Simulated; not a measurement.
## TiN/Be2C/Au: current against voltage

Wanted: I(V) for TiN/Be2C/Au. The lower electrode is TiN rock salt(111), the upper one Au fcc(111); the barrier is Be2C fluorite(111) (whole trilayers). In the first transport cell, after relaxation, the nearest pair of electrode and barrier is Ti–Be at 2.49 Å, at a slant, at the lower face and Au–Be at 2.46 Å, along the normal, at the upper one. All share a net of side 3.062 Å, which strains the lower electrode by +1.9 %, the upper one by +4.1 % and the barrier by +0.0 %, against typed lattice constants near PBE's. The first steps treat the bulk electrodes alone.

Method: PBE DFT, plane waves, PAW files, in the first sound run; inputs show where later runs differ.

Report form: the programs' logs are mostly left out.

## 1. Starting point

The structure is trigonal, space group R-3m (No. 166). The conventional cell has a = 3.062 Å, b = 3.062 Å, c = 6.999 Å, α = 90.00°, β = 90.00°, γ = 120.00°. Nearest to Au lie 12 Au at 2.93 to 3.06 Å.

## 2. The strained electrode

The electrode is held to the junction's net and relaxed along the normal; its spacing is used for the ideal lead layers.

Contents of input.yaml:

```yaml
crystal:
  lattice:
    - [3.062, 0.0, 0.0]
    - [-1.531, 2.6517697864, 0.0]
    - [0.0, 0.0, 6.9988269964]
  atoms:
    - { symbol: Au, position: [0.0, 0.0, 0.0] }
    - { symbol: Au, position: [0.3333333333, 0.6666666667, 0.3333333333] }
    - { symbol: Au, position: [0.6666666667, 0.3333333333, 0.6666666667] }
kpoints:
  mp_grid: { grid: [12, 12, 4] }
scf:
  occupations: { method: fermi_dirac, width: 0.1 }
  max_iter: 150
hamiltonian:
  xc: pbe
relax:
  f_tol: 0.01
  max_steps: 40
  cell: { fix: [a, b, angles] }
```

Run with:

```console
$ dft run input.yaml --threads 4 --pin off --max-ram 16384MiB --backend cpu --events-out ev --progress --plain --runs-dir out
```

It took 6.3 s on 4 threads of Arm Neoverse V1, shared host; peak memory 0.4 GiB.

Step by step:

```
step  energy less that of the first step (eV)  largest force component (eV/Å)  pressure (GPa)  volume (Å³)
   1                                   0.0000                          0.0000           -5.76        56.83
   2                                  -0.0194                          0.0000            0.68        54.29
   3                                  -0.0285                          0.0000           -2.28        55.33
   4                                  -0.0288                          0.0000           -1.92        55.19
  5*                                  -0.0283                          0.0000           -1.92        55.19
```

Relaxation steps marked * repeat the geometry before them on a plane-wave basis chosen anew for their cell, so energy and pressure can jump there.

Forces are held to the 36 operations that the run works with; a distortion that breaks them can't arise in this run.

```csv
"conventional cell, symmetrised",before,after,change
a (Å),3.062,3.062,+0.0 %
b (Å),3.062,3.062,+0.0 %
c (Å),6.999,6.798,-2.9 %
volume (Å³/atom),18.94,18.40,-2.9 %
```

Final coordinates:

```xyz
3
Lattice="3.0620 0.0000 0.0000 -1.5310 2.6518 0.0000 0.0000 0.0000 6.7975" Properties=species:S:1:pos:R:3 pbc="T T T"
Au    0.0000    0.0000    0.0000
Au    0.0000    1.7678    2.2658
Au    1.5310    0.8839    4.5317
```

This step gave:

* free energy: -39447.9557 eV
* Fermi energy: 18.58 eV
* pressure: -1.917 GPa

## 3. Relaxing the interfaces

System of this step: TiN/Be2C/Au. The cell holds 17 atoms: 2 N, 2 Ti, 6 Be, 3 C and 4 Au. Cell: a = 3.062 Å, b = 3.062 Å, c = 37.170 Å, α = 90.0°, β = 90.0°, γ = 120.0°. Vacuum lies along c.

The starting distances are typed guesses, too rough for a quantity that is exponential in distance. A short slab in vacuum serves: only the barrier and the layers next to it are taken over, and later cells can add or drop layers in the barrier's middle. The dipole correction removes the field that unlike faces would set up across the vacuum.

Contents of input.yaml:

```yaml
crystal:
  lattice:
    - [3.062, 0.0, 0.0]
    - [-1.531, 2.6517697864, 0.0]
    - [0.0, 0.0, 37.170342806]
  atoms:
    - { symbol: "N", position: [0.0, 0.0, 0.2152253489] }
    - { symbol: Ti, position: [0.33333333, 0.66666667, 0.2477953596] }
    - { symbol: "N", position: [0.66666667, 0.33333333, 0.2803653703] }
    - { symbol: Ti, position: [0.0, 0.0, 0.3129353809] }
    - { symbol: Be, position: [0.33333333, 0.66666667, 0.3645923978] }
    - { symbol: C, position: [0.66666667, 0.33333333, 0.3814055099] }
    - { symbol: Be, position: [0.0, 0.0, 0.398218622] }
    - { symbol: Be, position: [0.66666667, 0.33333333, 0.4318448461] }
    - { symbol: C, position: [0.0, 0.0, 0.4486579582] }
    - { symbol: Be, position: [0.33333333, 0.66666667, 0.4654710703] }
    - { symbol: Be, position: [0.0, 0.0, 0.4990972945] }
    - { symbol: C, position: [0.33333333, 0.66666667, 0.5159104066] }
    - { symbol: Be, position: [0.66666667, 0.33333333, 0.5327235187] }
    - { symbol: Au, position: [0.66666667, 0.33333333, 0.5964840283] }
    - { symbol: Au, position: [0.0, 0.0, 0.6592475692] }
    - { symbol: Au, position: [0.33333333, 0.66666667, 0.7220111101] }
    - { symbol: Au, position: [0.66666667, 0.33333333, 0.7847746511] }
kpoints:
  mp_grid: { grid: [8, 8, 1] }
scf:
  occupations: { method: fermi_dirac, width: 0.1 }
  max_iter: 150
hamiltonian:
  xc: pbe
efield:
  axis: 3
  dipole_correction: true
relax:
  f_tol: 0.04
  max_steps: 60
output:
  forces: true
```

Run time: 56 s. Hardware: 4 threads; peak memory 0.91 GiB; 3.6 min of CPU time.

Relaxation path:

| step | energy less that of the first step (eV) | largest force component (eV/Å) |
| --- | --- | --- |
| 1 | 0.0000 | 5.5637 |
| 2 | -1.1630 | 2.9831 |
| 3 | -1.6952 | 0.6519 |
| 4 | -1.7507 | 0.4695 |
| 5 | -1.7901 | 0.1698 |
| 6 | -1.7958 | 0.1418 |
| 7 | -1.7970 | 0.0547 |
| 8 | -1.7972 | 0.0436 |
| 9 | -1.7973 | 0.0029 |

The run keeps the 6 symmetry operations that it works with, so distortions that break them were not tested.

The atoms that moved most (Å):

| atom | dx | dy | dz | length |
| --- | --- | --- | --- | --- |
| N1 | 0.000 | 0.000 | 0.439 | 0.439 |
| N3 | 0.000 | 0.000 | 0.314 | 0.314 |
| C6 | 0.000 | 0.000 | -0.251 | 0.251 |
| C9 | 0.000 | 0.000 | -0.174 | 0.174 |
| Ti4 | 0.000 | 0.000 | 0.141 | 0.141 |
| C12 | 0.000 | 0.000 | -0.120 | 0.120 |
| Be7 | 0.000 | 0.000 | -0.119 | 0.119 |
| Be10 | 0.000 | 0.000 | -0.071 | 0.071 |

This step gave:

```yaml
free_energy: -59678.7705 eV
fermi_energy: 6.097 eV
work_function_upper_face: 5.179 eV
work_function_lower_face: 6.409 eV
dipole_moment: 0.05519 e·Å
dipole_field: 0.03309 V/Å
```

The largest force component on a free atom ends at 0.0029 eV/Å. The work functions of the outer faces are 6.41 and 5.18 eV.

## 4. Current against voltage

This step: PBE DFT, plane waves, PAW files; current against voltage, self-consistent between two reservoirs.

System of this step: TiN/Be2C/Au. The cell holds 39 atoms: 9 Ti, 8 N, 8 Be, 4 C and 10 Au. Cell: a = 3.062 Å, b = 3.062 Å, c = 66.679 Å, α = 90.0°, β = 90.0°, γ = 120.0°. Regions: left electrode, 17 atoms (9 Ti and 8 N); barrier, 12 atoms (8 Be and 4 C); right electrode, 10 atoms (10 Au). Vacuum lies along c.

Under bias the potential drop changes the barrier, so density and potential are solved anew at each voltage between two reservoirs. The leads must hold the reservoirs as well as the screening charge.

Contents of input.yaml:

```yaml
crystal:
  lattice:
    - [3.062, 0.0, 0.0]
    - [-1.531, 2.6517697864, 0.0]
    - [0.0, 0.0, 66.6785794198]
  atoms:
    - { symbol: Ti, position: [0.66666667, 0.33333333, 0.1049812408] }
    - { symbol: "N", position: [0.0, 0.0, 0.1231316745] }
    - { symbol: Ti, position: [0.33333333, 0.66666667, 0.1412821082] }
    - { symbol: "N", position: [0.66666667, 0.33333333, 0.159432542] }
    - { symbol: Ti, position: [0.0, 0.0, 0.1775829757] }
    - { symbol: "N", position: [0.33333333, 0.66666667, 0.1957334094] }
    - { symbol: Ti, position: [0.66666667, 0.33333333, 0.2138838431] }
    - { symbol: "N", position: [0.0, 0.0, 0.2320342769] }
    - { symbol: Ti, position: [0.33333333, 0.66666667, 0.2501847106] }
    - { symbol: "N", position: [0.66666667, 0.33333333, 0.2683351443] }
    - { symbol: Ti, position: [0.0, 0.0, 0.2864855781] }
    - { symbol: "N", position: [0.33333333, 0.66666667, 0.3046360118] }
    - { symbol: Ti, position: [0.66666667, 0.33333333, 0.3227864455] }
    - { symbol: "N", position: [0.0, 0.0, 0.3409368793] }
    - { symbol: Ti, position: [0.33333333, 0.66666667, 0.359087313] }
    - { symbol: "N", position: [0.66666667, 0.33333333, 0.3772377467] }
    - { symbol: Ti, position: [0.0, 0.0, 0.3927918078] }
    - { symbol: Be, position: [0.33333333, 0.66666667, 0.4190453216] }
    - { symbol: C, position: [0.66666667, 0.33333333, 0.4250886346] }
    - { symbol: Be, position: [0.0, 0.0, 0.4364355781] }
    - { symbol: Be, position: [0.66666667, 0.33333333, 0.4562701993] }
    - { symbol: C, position: [0.0, 0.0, 0.4637383022] }
    - { symbol: Be, position: [0.33333333, 0.66666667, 0.4746505856] }
    - { symbol: Be, position: [0.0, 0.0, 0.4948927966] }
    - { symbol: C, position: [0.33333333, 0.66666667, 0.5023608995] }
    - { symbol: Be, position: [0.66666667, 0.33333333, 0.5132731829] }
    - { symbol: Be, position: [0.33333333, 0.66666667, 0.5335153938] }
    - { symbol: C, position: [0.66666667, 0.33333333, 0.5406591596] }
    - { symbol: Be, position: [0.0, 0.0, 0.5509732334] }
    - { symbol: Au, position: [0.0, 0.0, 0.587879813] }
    - { symbol: Au, position: [0.33333333, 0.66666667, 0.6231662463] }
    - { symbol: Au, position: [0.66666667, 0.33333333, 0.6571478104] }
    - { symbol: Au, position: [0.0, 0.0, 0.6911293745] }
    - { symbol: Au, position: [0.33333333, 0.66666667, 0.7251109386] }
    - { symbol: Au, position: [0.66666667, 0.33333333, 0.7590925028] }
    - { symbol: Au, position: [0.0, 0.0, 0.7930740669] }
    - { symbol: Au, position: [0.33333333, 0.66666667, 0.827055631] }
    - { symbol: Au, position: [0.66666667, 0.33333333, 0.8610371951] }
    - { symbol: Au, position: [0.0, 0.0, 0.8950187592] }
kpoints:
  mp_grid: { grid: [12, 12, 1] }
scf:
  occupations: { method: fermi_dirac, width: 0.1 }
  max_iter: 150
hamiltonian:
  xc: pbe
output:
  current_voltage:
    bias: [0.2, 0.3, -0.2, -0.3]
    kmesh: [24, 24]
    leads: [[7, 9], [34, 35]]
    electrode_ends: [16, 29]
  write_potential: true
  write_density: true
  volumetric_format: npy
  elf: true
```

The job ended after 27 min (4 threads; peak memory 5.3 GiB; 1.7 h of CPU time).

Numbers from this step:

* free energy: -158835.3790 eV
* Fermi energy: 12.12 eV
* conductance at zero bias: 3.37e13 S/m²

Checks by voltage:

| bias (V) | current density (ampere/m²) | current on every other mesh point (ampere) | drop across the junction (V) | electrons moved | electrons in bound states | misfit, lower lead (eV) | misfit, upper lead (eV) | iterations |
| --- | --- | --- | --- | --- | --- | --- | --- | --- |
| -0.3 | -8.01e12 | -6.27e-7 | -0.2901 | -0.004452 | 0.00202 | 0.01625 | 0.05422 | 7 |
| -0.2 | -5.62e12 | -4.13e-7 | -0.1933 | -0.002817 | 0.001088 | 0.01542 | 0.05454 | 8 |
| 0 | 0 | 0 | 0 | 0 | 0 | 0.01427 | 0.05523 | 8 |
| 0.2 | 7.86e12 | 6.55e-7 | 0.1921 | 0.002042 | 7.70e-4 | 0.01502 | 0.0559 | 8 |
| 0.3 | 1.21e13 | 9.93e-7 | 0.288 | 0.002777 | 0.001949 | 0.01539 | 0.05617 | 7 |

Cell area 8.120 Å^2. Current through one cell against bias:

| bias (V) | current through one cell (μA) |
| --- | --- |
| -0.300 | -0.651 |
| -0.200 | -0.456 |
| 0.000 | 0 |
| 0.200 | 0.638 |
| 0.300 | 0.983 |

Bias 0 V. The transmission and channels, zone mean by energy, zero at the mean Fermi level:

| energy (eV) | transmission | channels, left | channels, right |
| --- | --- | --- | --- |
| -0.259 | 0.0645 | 1.21 | 0.851 |
| -0.233 | 0.0639 | 1.23 | 0.861 |
| -0.207 | 0.0626 | 1.25 | 0.861 |
| -0.181 | 0.0599 | 1.26 | 0.882 |
| -0.155 | 0.0615 | 1.28 | 0.882 |
| -0.129 | 0.0484 | 1.28 | 0.882 |
| -0.103 | 0.0448 | 1.28 | 0.882 |
| -0.078 | 0.0420 | 1.28 | 0.903 |
| -0.052 | 0.0425 | 1.35 | 0.903 |
| -0.026 | 0.0467 | 1.35 | 0.903 |
| 0.000 | 0.0345 | 1.39 | 0.903 |
| 0.026 | 0.0279 | 1.40 | 0.903 |
| 0.052 | 0.0262 | 1.42 | 0.903 |
| 0.078 | 0.0256 | 1.43 | 0.903 |
| 0.103 | 0.0252 | 1.43 | 0.903 |
| 0.129 | 0.0238 | 1.45 | 0.901 |
| 0.155 | 0.0232 | 1.47 | 0.901 |
| 0.181 | 0.0237 | 1.47 | 0.901 |
| 0.207 | 0.0212 | 1.5 | 0.901 |
| 0.233 | 0.0198 | 1.51 | 0.901 |
| 0.259 | 0.0174 | 1.5 | 0.911 |

Bias 0.3 V. Table of transmission and channels, zone mean by energy, zero at the mean Fermi level:

```csv
energy (eV),transmission,"channels, left","channels, right"
-0.414,0.0381,1.03,0.851
-0.362,0.0380,1.09,0.861
-0.336,0.0412,1.08,0.882
-0.284,0.0466,1.11,0.882
-0.259,0.0509,1.18,0.882
-0.207,0.0560,1.19,0.903
-0.181,0.0513,1.21,0.903
-0.129,0.0551,1.21,0.903
-0.103,0.0497,1.21,0.903
-0.052,0.0500,1.26,0.903
-0.026,0.0505,1.26,0.901
0.000,0.0416,1.28,0.901
0.026,0.0377,1.28,0.901
0.052,0.0352,1.28,0.901
0.103,0.0337,1.35,0.911
0.129,0.0368,1.35,0.911
0.181,0.0226,1.40,0.932
0.207,0.0217,1.42,0.922
0.259,0.0205,1.43,0.943
0.284,0.0205,1.47,0.943
0.336,0.0230,1.49,0.943
0.362,0.0178,1.51,0.943
0.414,0.0156,1.52,0.943
```

Bias -0.3 V. The transmission and channels, zone mean by energy, zero at the mean Fermi level:

| energy (eV) | transmission | channels, left | channels, right |
| --- | --- | --- | --- |
| -0.414 | 0.0811 | 1.21 | 0.809 |
| -0.362 | 0.0688 | 1.23 | 0.809 |
| -0.336 | 0.0707 | 1.26 | 0.809 |
| -0.284 | 0.0648 | 1.28 | 0.809 |
| -0.259 | 0.0573 | 1.28 | 0.809 |
| -0.207 | 0.0501 | 1.34 | 0.809 |
| -0.181 | 0.0492 | 1.35 | 0.830 |
| -0.129 | 0.0462 | 1.40 | 0.851 |
| -0.103 | 0.0312 | 1.40 | 0.851 |
| -0.052 | 0.0301 | 1.43 | 0.882 |
| -0.026 | 0.0271 | 1.45 | 0.882 |
| 0.000 | 0.0265 | 1.47 | 0.882 |
| 0.026 | 0.0257 | 1.47 | 0.882 |
| 0.052 | 0.0285 | 1.49 | 0.882 |
| 0.103 | 0.0197 | 1.48 | 0.903 |
| 0.129 | 0.0190 | 1.52 | 0.903 |
| 0.181 | 0.0184 | 1.53 | 0.903 |
| 0.207 | 0.0194 | 1.55 | 0.903 |
| 0.259 | 0.0199 | 1.62 | 0.901 |
| 0.284 | 0.0169 | 1.62 | 0.901 |
| 0.336 | 0.0144 | 1.65 | 0.901 |
| 0.362 | 0.0146 | 1.69 | 0.901 |
| 0.414 | 0.0155 | 1.71 | 0.911 |

Hartree potential energy less that at 0 V, planar mean against z:

```
z (Å)  0.2 V (eV)  0.3 V (eV)  -0.2 V (eV)  -0.3 V (eV)
  0.0     0.00239     0.00519      -7.5e-4      -2.6e-4
  2.5      0.0515      0.0786      -0.0483      -0.0714
  5.0      0.0947       0.143      -0.0921       -0.137
  7.5      0.0978       0.147      -0.0959       -0.143
 10.0      0.0978       0.147      -0.0960       -0.143
 12.5      0.0974       0.147      -0.0957       -0.143
 15.0      0.0964       0.145      -0.0940       -0.141
 17.5      0.0953       0.144      -0.0919       -0.137
 20.0      0.0953       0.144      -0.0931       -0.139
 22.5      0.0944       0.142      -0.0923       -0.138
 25.0      0.0948       0.143      -0.0924       -0.138
 27.5      0.0880       0.132      -0.0882       -0.132
 30.0      0.0568      0.0830      -0.0628      -0.0960
 32.5      0.0157      0.0184      -0.0299      -0.0491
 35.0     -0.0260     -0.0458      0.00678      0.00444
 37.5     -0.0684      -0.106       0.0614       0.0902
 40.0     -0.0942      -0.141       0.0955        0.144
 42.5     -0.0960      -0.143       0.0982        0.148
 45.0     -0.0972      -0.145        0.100        0.151
 47.5     -0.0963      -0.144        0.100        0.151
 50.0     -0.0975      -0.145        0.101        0.153
 52.5      -0.100      -0.149        0.103        0.155
 55.0      -0.103      -0.153        0.104        0.157
 57.5      -0.103      -0.154        0.104        0.157
 60.0      -0.102      -0.153        0.105        0.157
 62.5     -0.0790      -0.117       0.0785        0.118
 65.0     -0.0307     -0.0443       0.0312       0.0476
```

All 5 points reached self-consistency. On every other mesh point the currents change by up to 10 %. The leads' potential repeats within 56 meV, on the large side, so longer leads could move the currents.

[end of part 1 of 2]

[Logs are printed without paths, hosts, clocks, repeated set-up lines and the standing remarks that a program may print on its own settings, such as how far it seeks lower states.]

[Hosts, paths, dates, database ids (printed as entryN), source tags and the programs' standing remarks are cut or masked in the printed files.]
